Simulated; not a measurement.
# What SnGe (model cell, started as rocksalt type) distorts into, part 2 of 3

Wanted: the energy along a soft mode of SnGe (model cell, started as rocksalt type) and the structure at the end.

DFT PBEsol, scalar-relativistic, plane waves, PAW; PAW set soft_1.

So far, highest frequency on the path or at a solved wavevector (cm⁻¹): step 2 (phonons on a q mesh) 159. Also lowest frequency on the path (cm⁻¹): step 2 -18.6.

The structure was built from a prototype and need not be the compound's stable phase.

### Step 4. The mode frozen in, largest atomic shift 0.14 Å

The atoms are moved along the unstable eigenvector, the largest shift by 0.14 Å, with the cell fixed.

input.yaml

```yaml
crystal:
  lattice:
    - [0.0, -2.8520754066, -2.8520754066]
    - [0.0, 2.8520754066, -2.8520754066]
    - [5.7041508132, 0.0, 0.0]
  atoms:
    - { symbol: Ge, position: [0.4877572065, 0.5324789747, 0.5] }
    - { symbol: Ge, position: [0.0122427935, -0.0324789747, 0.0] }
    - { symbol: Sn, position: [0.511942353, 0.4683180656, 0.0] }
    - { symbol: Sn, position: [-0.011942353, 0.0316819344, 0.5] }
kpoints:
  mp_grid: { grid: [10, 10, 8] }
hamiltonian:
  xc: pbesol
  pseudopotentials: { kind: paw, paw: { folder: soft_1 }, xc_functional: pbe }
scf:
  occupations: { method: methfessel_paxton, width: 0.2 }
output:
  forces: true
  stress: true
  eigenvalues: true
```

Launch:

```sh
$ dft run input.yaml --threads 4 --pin off --max-ram 10240MiB --backend cpu --events-out ev --progress --plain --runs-dir out
```

Numbers of over 12 decimals in the logs are rounded to 6 here.

The log of the run:

```text
[...]
Crystal: 4 atoms, lattice volume = 92.799 Å³
Basis set: ecut = 420 eV, 1827 PW (Γ), exchange–correlation on 54×54×80 points (8 copies of the dense FFT grid, shifted against one another)
Bands: 34, of which v1, the nominal top of the filled ones, is band 28 counted from 1 (27 counted from 0)
Symmetry: 4 space group operations
[...]
k-points: 260 of 800
[...]
k-point 0: bands = [... 24 lower, 7.9400, 8.0193, 9.9838, 10.5232, 10.6250, 10.7297, 13.4805, 16.5959, ... 2 higher]
  k-point 1: bands = [... 24 lower, 8.0048, 8.0873, 9.1947, 10.3768, 10.4606, 11.6794, 13.5190, 15.5853, ... 2 higher]
  k-point 2: bands = [... 24 lower, 8.1026, 8.2833, 8.3856, 9.9972, 10.0489, 13.0186, 13.6621, 13.8059, ... 2 higher]
  k-point 259: bands = [... 24 lower, 6.2016, 6.2016, 6.2356, 6.2356, 12.8947, 12.8947, 13.3061, 13.3061, ... 2 higher]
[key lines of the parts left out:]
SCF converged after 8 iterations
Free energy (F): -20406.208464 eV
Fermi energy:    10.430824 eV
P = ⅓ Tr σ = -0.0798 GPa (-0.798 kbar)
```

Run time: 10 s. Hardware: 4 threads of Arm Neoverse V2, shared host; peak memory 0.8 GiB; 38 s of CPU time.

This step gave:

| Quantity | Value |
| --- | --- |
| pressure | -0.07984 GPa |
| energy from the undistorted cell | -0.236 meV/atom |

The energy, extrapolated to zero smearing, is -0.24 meV/atom against the undistorted cell.

The run ends at a pressure of -0.08 GPa, with forces up to 0.0053 eV/Å.

### Step 5. Energy along the mode, all amplitudes (two of the runs are shown above)

An imaginary frequency means negative curvature, so the energy should fall and then rise again as anharmonic terms take over.

This step gave:

```yaml
depth_at_the_lowest_point_sampled: 0.236 meV/atom
largest_atomic_shift_at_that_point: 0.14 Å
```

Energy from the parent against largest atomic shift:

| largest atomic shift (Å) | energy from the parent (meV/atom) |
| --- | --- |
| 0.000 | 0 |
| 0.040 | -0.034 |
| 0.080 | -0.122 |
| 0.140 | -0.236 |
| 0.220 | 0.085 |
| 0.320 | 2.18 |
| 0.450 | 9.79 |

Displacement at unit largest shift by atom:

| atom | x (Å) | y (Å) | z (Å) | size |
| --- | --- | --- | --- | --- |
| Ge1 | 0.000 | 0.911 | -0.412 | 1.000 |
| Ge2 | 0.000 | -0.911 | 0.412 | 1.000 |
| Sn3 | 0.000 | -0.889 | 0.402 | 0.976 |
| Sn4 | 0.000 | 0.889 | -0.402 | 0.976 |

The lowest of the steps tried is at 0.14 Å, 0.236 meV/atom below the parent; the bottom of the well need not coincide with a step.

### Step 6. Relaxation from the frozen mode

Starting from the lowest point found, all atoms and the cell are let go, so that strain and other modes of the same symmetry can join in.

Edit input.yaml of step 4 so:

```diff
@@ -21 +21,6 @@
   eigenvalues: true
+relax:
+  adjacent_minimum: "off"
+  f_tol: 0.002
+  max_steps: 120
+  cell: { stress_tol: 0.03 }
```

The log of the run:

```text
[...]
Crystal: 4 atoms, lattice volume = 92.799 Å³
Basis set: ecut = 420 eV, 1827 PW (Γ), exchange–correlation on 54×54×80 points (8 copies of the dense FFT grid, shifted against one another)
Bands: 34, of which v1, the nominal top of the filled ones, is band 28 counted from 1 (27 counted from 0)
Symmetry: 4 space group operations
[...]
k-points: 260 of 800
[...]
SCF iter   1: F=—  HF=-20406.252566 eV  |F-HF|=—  |Δ(HF+E_count)|=         —  Δρ=1.70e-2  dr2=2.46e-1  ethr=3.10e-3  ⟨swp⟩=5.9  Hψ=35068  notcnv=0
[...]
SCF iter   8: F=-20406.208464 eV  HF=-20406.208464 eV  |F-HF|=1.51e-8  |Δ(HF+E_count)|=   1.11e-7  S|Δr|=    0.00e0  Δρ=4.17e-6  dr2=1.80e-8  ethr=1.79e-10  ⟨swp⟩=8.9  Hψ=42753  notcnv=0
SCF 1 converged in 8 iterations: F = -20406.208464 eV  dr2 = 1.80e-8
[...]
relax step   1: F+E_penalty+E_count = -20406.20846416 eV  Δ(F+E_penalty+E_count) = +0.000e0 eV  max|allowed force component| = 5.038e-3 eV/Å  Δτ_max = 0.0000 Å  P = -0.080 GPa  Ω = 92.799 Å³  (8 SCF iters, dr2 threshold 1.00e-7 eV, accepted)
Crystal: 4 atoms, lattice volume = 92.545 Å³
Basis set: ecut = 420 eV, 1847 PW (Γ), exchange–correlation on 54×54×80 points (8 copies of the dense FFT grid, shifted against one another)
[...]
SCF iter   1: F=—  HF=-20406.209979 eV  |F-HF|=—  |Δ(HF+E_count)|=         —  Δρ=4.78e-4  dr2=2.39e-4  ethr=2.39e-7  ⟨swp⟩=3.0  Hψ=47033  notcnv=0
eigensolver tolerance schedule calibrated: the retry pair's looser diagonalisation under-reported the residual by θ = 0.44 (0.11/decade); ethr = c·dr2/N_el runs at the constant in force after the calibration composes with the one it found (an armed cap, an earlier calibration), c = 8.7e-2
[...]
SCF iter   2: F=—  HF=-20406.209941 eV  |F-HF|=—  |Δ(HF+E_count)|=   3.76e-5  S|Δr|=    0.00e0  Δρ=3.03e-4  dr2=1.03e-4  ethr=2.39e-7  ⟨swp⟩=1.0  Hψ=8840  notcnv=0
[...]
SCF iter   4: F=-20406.209908 eV  HF=-20406.209908 eV  |F-HF|=2.24e-7  |Δ(HF+E_count)|=   2.96e-7  S|Δr|=    0.00e0  Δρ=1.27e-5  dr2=1.39e-7  ethr=6.20e-10  ⟨swp⟩=7.1  Hψ=42227  notcnv=0
SCF 2 converged in 4 iterations: F = -20406.209908 eV  dr2 = 1.39e-7
relax step   2: F+E_penalty+E_count = -20406.20990809 eV  Δ(F+E_penalty+E_count) = -1.444e-3 eV  max|allowed force component| = 9.040e-3 eV/Å  Δτ_max = 0.0065 Å  P = +0.098 GPa  Ω = 92.545 Å³  energy of the carried Pulay correction = +2.620e-5 eV  (4 SCF iters, dr2 threshold 4.00e-7 eV, accepted)
Crystal: 4 atoms, lattice volume = 92.684 Å³
Basis set: ecut = 420 eV, 1839 PW (Γ), exchange–correlation on 54×54×80 points (8 copies of the dense FFT grid, shifted against one another)
[...]
SCF iter   6: F=-20406.210793 eV  HF=-20406.210793 eV  |F-HF|=2.09e-8  |Δ(HF+E_count)|=   4.00e-8  S|Δr|=    0.00e0  Δρ=4.60e-6  dr2=3.04e-8  ethr=1.76e-10  ⟨swp⟩=5.2  Hψ=30904  notcnv=0
SCF 3 converged in 6 iterations: F = -20406.210793 eV  dr2 = 3.04e-8
relax step   3: F+E_penalty+E_count = -20406.21079321 eV  Δ(F+E_penalty+E_count) = -8.851e-4 eV  max|allowed force component| = 9.482e-3 eV/Å  Δτ_max = 0.0264 Å  P = -0.033 GPa  Ω = 92.684 Å³  energy of the carried Pulay correction = +1.181e-5 eV  (6 SCF iters, dr2 threshold 9.88e-8 eV, accepted)
[... from here on, the SCF cycles and remarks between the steps are left out ...]
relax step   4: F+E_penalty+E_count = -20406.22325609 eV  Δ(F+E_penalty+E_count) = -1.246e-2 eV  max|allowed force component| = 2.969e-2 eV/Å  Δτ_max = 0.1961 Å  P = -0.402 GPa  Ω = 92.450 Å³  energy of the carried Pulay correction = +3.594e-5 eV  (8 SCF iters, dr2 threshold 1.77e-8 eV, accepted)
relax step   5: F+E_penalty+E_count = -20406.23494764 eV  Δ(F+E_penalty+E_count) = -1.169e-2 eV  max|allowed force component| = 1.006e-1 eV/Å  Δτ_max = 0.1951 Å  P = -0.581 GPa  Ω = 91.663 Å³  energy of the carried Pulay correction = +1.176e-4 eV  (7 SCF iters, dr2 threshold 4.00e-7 eV, accepted)
relax step   6: F+E_penalty+E_count = -20406.25641858 eV  Δ(F+E_penalty+E_count) = -2.147e-2 eV  max|allowed force component| = 2.074e-1 eV/Å  Δτ_max = 0.1759 Å  P = +0.705 GPa  Ω = 89.259 Å³  energy of the carried Pulay correction = +3.713e-4 eV  (7 SCF iters, dr2 threshold 4.00e-7 eV, accepted)
relax step   7: F+E_penalty+E_count = -20406.26380959 eV  Δ(F+E_penalty+E_count) = -7.391e-3 eV  max|allowed force component| = 7.747e-2 eV/Å  Δτ_max = 0.1379 Å  P = +0.375 GPa  Ω = 90.067 Å³  energy of the carried Pulay correction = +2.853e-4 eV  (6 SCF iters, dr2 threshold 4.00e-7 eV, accepted)
relax step   8: F+E_penalty+E_count = -20406.27557355 eV  Δ(F+E_penalty+E_count) = -1.176e-2 eV  max|allowed force component| = 4.852e-2 eV/Å  Δτ_max = 0.0901 Å  P = -0.207 GPa  Ω = 90.666 Å³  energy of the carried Pulay correction = +2.220e-4 eV  (6 SCF iters, dr2 threshold 4.00e-7 eV, accepted)
relax step   9: F+E_penalty+E_count = -20406.27993989 eV  Δ(F+E_penalty+E_count) = -4.366e-3 eV  max|allowed force component| = 3.242e-2 eV/Å  Δτ_max = 0.0498 Å  P = +0.076 GPa  Ω = 90.258 Å³  energy of the carried Pulay correction = +2.651e-4 eV  (5 SCF iters, dr2 threshold 4.00e-7 eV, accepted)
relax step  10: F+E_penalty+E_count = -20406.28028080 eV  Δ(F+E_penalty+E_count) = -3.409e-4 eV  max|allowed force component| = 7.821e-3 eV/Å  Δτ_max = 0.0142 Å  P = -0.086 GPa  Ω = 90.440 Å³  energy of the carried Pulay correction = +2.458e-4 eV  (4 SCF iters, dr2 threshold 2.74e-7 eV, accepted)
relax step  11: F+E_penalty+E_count = -20406.28054670 eV  Δ(F+E_penalty+E_count) = -2.659e-4 eV  max|allowed force component| = 6.518e-4 eV/Å  Δτ_max = 0.0038 Å  P = -0.010 GPa  Ω = 90.353 Å³  energy of the carried Pulay correction = +2.550e-4 eV  (4 SCF iters, dr2 threshold 1.62e-7 eV, accepted)
Basis set: ecut = 420 eV, 1747 PW (Γ), exchange–correlation on 60×60×72 points (8 copies of the dense FFT grid, shifted against one another)
[...]
SCF iter   7: F=-20406.280635 eV  HF=-20406.280635 eV  |F-HF|=7.28e-12  |Δ(HF+E_count)|=  2.18e-11  S|Δr|=    0.00e0  Δρ=5.35e-8  dr2=3.73e-12  ethr=1.00e-12  ⟨swp⟩=6.1  Hψ=38651  notcnv=0
SCF 12 converged in 7 iterations: F = -20406.280635 eV  dr2 = 3.73e-12
relax step  12: F+E_penalty+E_count = -20406.28063487 eV  Δ(F+E_penalty+E_count) = -8.817e-5 eV  max|allowed force component| = 3.918e-4 eV/Å  Δτ_max = 0.0000 Å  P = -0.008 GPa  Ω = 90.353 Å³  stress off target by 2.13e-2 GPa  SCF on the basis re-selected at this cell (its energy is not comparable with the rows above)  (7 SCF iters)
basis re-selected at this cell: Δ(F+E_penalty+E_count) = -8.817e-5 eV, ΔP = +0.002 GPa vs the last step (what re-selecting the basis moved, of the pressure what is left beyond the Pulay correction that the steps carried, after the strain that the cell walked since its last selection, with what the two solves' SCF thresholds leave and, on support functions, any second-order correction that the steps lacked; it is no measure of the basis error at this ecutwfc). The dense FFT grid was sized anew with the basis: this SCF ran on 30×30×36 points, the steps before it on 27×27×40, so part of this shift can come from that change (see relax.cell in the input reference). [rest of the remark cut]
SCF converged after 7 iterations
[...]
Free energy (F): -20406.280635 eV
[...]
Internal energy: -20406.282110 eV  (E = F + TS)
E sigma→0 (E₀):  -20406.281004 eV
Entropy (-TS):   0.001475 eV (0.369 meV/atom)
Fermi energy:    10.933690 eV
Step filling:    the computed levels leave a gap of 0.0017 eV = 0.0 smearing widths at the electron count; against every level under it full and every level over it empty, smearing changes F+E_penalty+E_count by +0.520 meV and its σ→0 estimate by +0.151 meV
[...]
--- Forces (eV/Å), atoms counted from 1 ---
  atom   1  Ge     0.00000000     0.00039175    -0.00026425
  atom   2  Ge     0.00000000    -0.00039175     0.00026425
  atom   3  Sn     0.00000000     0.00002127     0.00006672
  atom   4  Sn     0.00000000    -0.00002127    -0.00006672
  max |Σ_I F_I| component: 0.00e0 eV/Å
--- Stress (GPa, compression-positive) ---
       -0.015375       0.000000       0.000000
        0.000000       0.009443       0.008711
        0.000000       0.008711      -0.018819
  P = ⅓ Tr σ = -0.0083 GPa (-0.083 kbar)
--- Band table (eV; the first three rows and the last of 260) ---
  k-point 0: bands = [... 24 lower, 6.5156, 8.9264, 9.0351, 11.6004, 11.7156, 13.0516, 13.3115, 14.7921, ... 2 higher]
  k-point 1: bands = [... 24 lower, 6.7014, 8.9543, 9.0558, 10.8800, 11.0121, 13.8437, 14.1483, 14.9514, ... 2 higher]
  k-point 2: bands = [... 24 lower, 8.0164, 9.0264, 9.1062, 9.8721, 10.0078, 14.7133, 14.7387, 14.7581, ... 2 higher]
  k-point 259: bands = [... 24 lower, 5.9339, 5.9339, 6.8421, 6.8421, 14.0604, 14.0604, 15.4536, 15.4536, ... 2 higher]
--- Relaxed structure (11 steps of the walk, 11 accepted, 1 SCFs on fresh bases) ---
  F+E_penalty+E_count = -20406.28063487 eV   max|allowed force component| = 3.918e-4 eV/Å   (the final SCF, on the basis selected at the relaxed cell)
  cell:  # Å, volume = 90.3531 Å³
    - [0.0, -3.043457, -2.824296]
    - [0.0, 3.044144, -2.824983]
    - [5.254532, 0.0, 0.0]
  atoms:
    - { symbol: Ge, position: [0.363360, 0.636532, 0.5] }
    - { symbol: Ge, position: [0.136640, -0.136532, 0.0] }
    - { symbol: Sn, position: [0.606924, 0.393189, 0.0] }
    - { symbol: Sn, position: [-0.106924, 0.106811, 0.5] }
```

It took 2 min on 4 threads; peak memory 0.86 GiB; 7.7 min of CPU time.

Relaxation path:

| step | energy less that of the first step (eV) | largest force component (eV/Å) | pressure (GPa) | volume (Å³) |
| --- | --- | --- | --- | --- |
| 1 | 0.0000 | 0.0050 | -0.08 | 92.80 |
| 2 | -0.0014 | 0.0090 | 0.10 | 92.54 |
| 3 | -0.0023 | 0.0095 | -0.03 | 92.68 |
| 4 | -0.0148 | 0.0297 | -0.40 | 92.45 |
| 5 | -0.0265 | 0.1006 | -0.58 | 91.66 |
| 6 | -0.0480 | 0.2074 | 0.70 | 89.26 |
| 7 | -0.0553 | 0.0775 | 0.38 | 90.07 |
| 8 | -0.0671 | 0.0485 | -0.21 | 90.67 |
| 9 | -0.0715 | 0.0324 | 0.08 | 90.26 |
| 10 | -0.0718 | 0.0078 | -0.09 | 90.44 |
| 11 | -0.0721 | 0.0007 | -0.01 | 90.35 |
| 12* | -0.0722 | 0.0004 | -0.01 | 90.35 |

Relaxation steps marked * repeat the geometry before them on a plane-wave basis chosen anew for their cell, so energy and pressure can jump there.

The run keeps the 4 symmetry operations that it works with, so distortions that break them were not tested.

| cell as run | before | after | change |
| --- | --- | --- | --- |
| a (Å) | 4.033 | 4.152 | +2.9 % |
| b (Å) | 4.033 | 4.153 | +3.0 % |
| c (Å) | 5.704 | 5.255 | -7.9 % |
| γ (°) | 90.00 | 94.28 | +4.8 % |
| volume (Å³/atom) | 23.20 | 22.59 | -2.6 % |

The atoms that moved most (Å, as changes of fractional coordinates times the final cell):

| atom | dx | dy | dz | length |
| --- | --- | --- | --- | --- |
| Ge1 | 0.000 | 0.695 | 0.057 | 0.698 |
| Ge2 | 0.000 | -0.695 | -0.057 | 0.698 |
| Sn3 | 0.000 | -0.518 | -0.056 | 0.521 |
| Sn4 | 0.000 | 0.518 | 0.056 | 0.521 |

Final coordinates:

```cif
data_structure
_symmetry_space_group_name_H-M 'P 1'
_symmetry_Int_Tables_number 1
_cell_length_a 4.1520
_cell_length_b 4.1530
_cell_length_c 5.2545
_cell_angle_alpha 90.000
_cell_angle_beta 90.000
_cell_angle_gamma 94.278
_cell_volume 90.35
loop_
_atom_site_label
_atom_site_type_symbol
_atom_site_fract_x
_atom_site_fract_y
_atom_site_fract_z
_atom_site_occupancy
Ge1 Ge 0.36336 0.63653 0.50000 1
Ge2 Ge 0.13664 0.86347 0.00000 1
Sn3 Sn 0.60692 0.39319 0.00000 1
Sn4 Sn 0.89308 0.10681 0.50000 1
```

Numbers from this step:

```
pressure        : -0.008250 GPa
volume per atom : 22.59 Å³
```

The distorted start has space group P2_1/m; the relaxation ends in Cmcm.

### Step 7. The new phase in its own primitive cell

The relaxed structure is symmetrised, reduced to its primitive cell and relaxed tightly, as its phonons need.

input.yaml, the sections that differ from step 6:

```yaml
crystal:
  lattice:
    - [2.8246394131, -3.0438007788, 0.0]
    - [2.8246394131, 3.0438007788, 0.0]
    - [0.0, 0.0, 5.2545320685]
  atoms:
    - { symbol: Ge, position: [0.3865317535, 0.6134682465, 0.25] }
    - { symbol: Ge, position: [0.6134682465, 0.3865317535, 0.75] }
    - { symbol: Sn, position: [0.1430783321, 0.8569216679, 0.75] }
    - { symbol: Sn, position: [0.8569216679, 0.1430783321, 0.25] }
relax:
  adjacent_minimum: "off"
  f_tol: 0.001
  max_steps: 60
  cell: { stress_tol: 0.01 }
# kpoints, hamiltonian, scf, output: as in step 6
```

The log of the run:

```text
[...]
Crystal: 4 atoms, lattice volume = 90.353 Å³
Basis set: ecut = 420 eV, 1747 PW (Γ), exchange–correlation on 60×60×72 points (8 copies of the dense FFT grid, shifted against one another)
Bands: 34, of which v1, the nominal top of the filled ones, is band 28 counted from 1 (27 counted from 0)
Symmetry: 8 space group operations
[...]
k-points: 155 of 800
[...]
--- Relaxed structure (3 steps of the walk, 3 accepted, 1 SCFs on fresh bases) ---
[...]
cell:  # Å, volume = 90.3423 Å³
    - [2.824044, -3.044881, 0]
    - [2.824044, 3.044881, 0]
    - [0.0, 0, 5.253146]
  atoms:
    - { symbol: Ge, position: [0.386695, 0.613305, 0.25] }
    - { symbol: Ge, position: [0.613305, 0.386695, 0.75] }
    - { symbol: Sn, position: [0.143207, 0.856793, 0.75] }
    - { symbol: Sn, position: [0.856793, 0.143207, 0.25] }
[key lines of the parts left out:]
SCF converged after 6 iterations
Free energy (F): -20406.280640 eV
Fermi energy:    10.936029 eV
P = ⅓ Tr σ = 0.0028 GPa (0.028 kbar)
```

The job ended after 21 s (4 threads; peak memory 0.66 GiB; 81 s of CPU time).

Little changed from the start: no atom moved by 0.005 Å and no cell edge by 0.1 %.

Numbers from this step:

```
pressure : 0.002823 GPa
```

The largest force component left is 0.54 meV/Å and the pressure is 0.003 GPa, within the tolerances set. The cell now holds 22.59 Å³/atom.

(Continued in part 3 of 3.)

[Logs are printed without paths, hosts, clocks, repeated set-up lines and the standing remarks that a program may print on its own settings, such as how far it seeks lower states.]

[Hosts, paths, dates, database ids (printed as entryN), source tags and the programs' standing remarks are cut or masked in the printed files.]
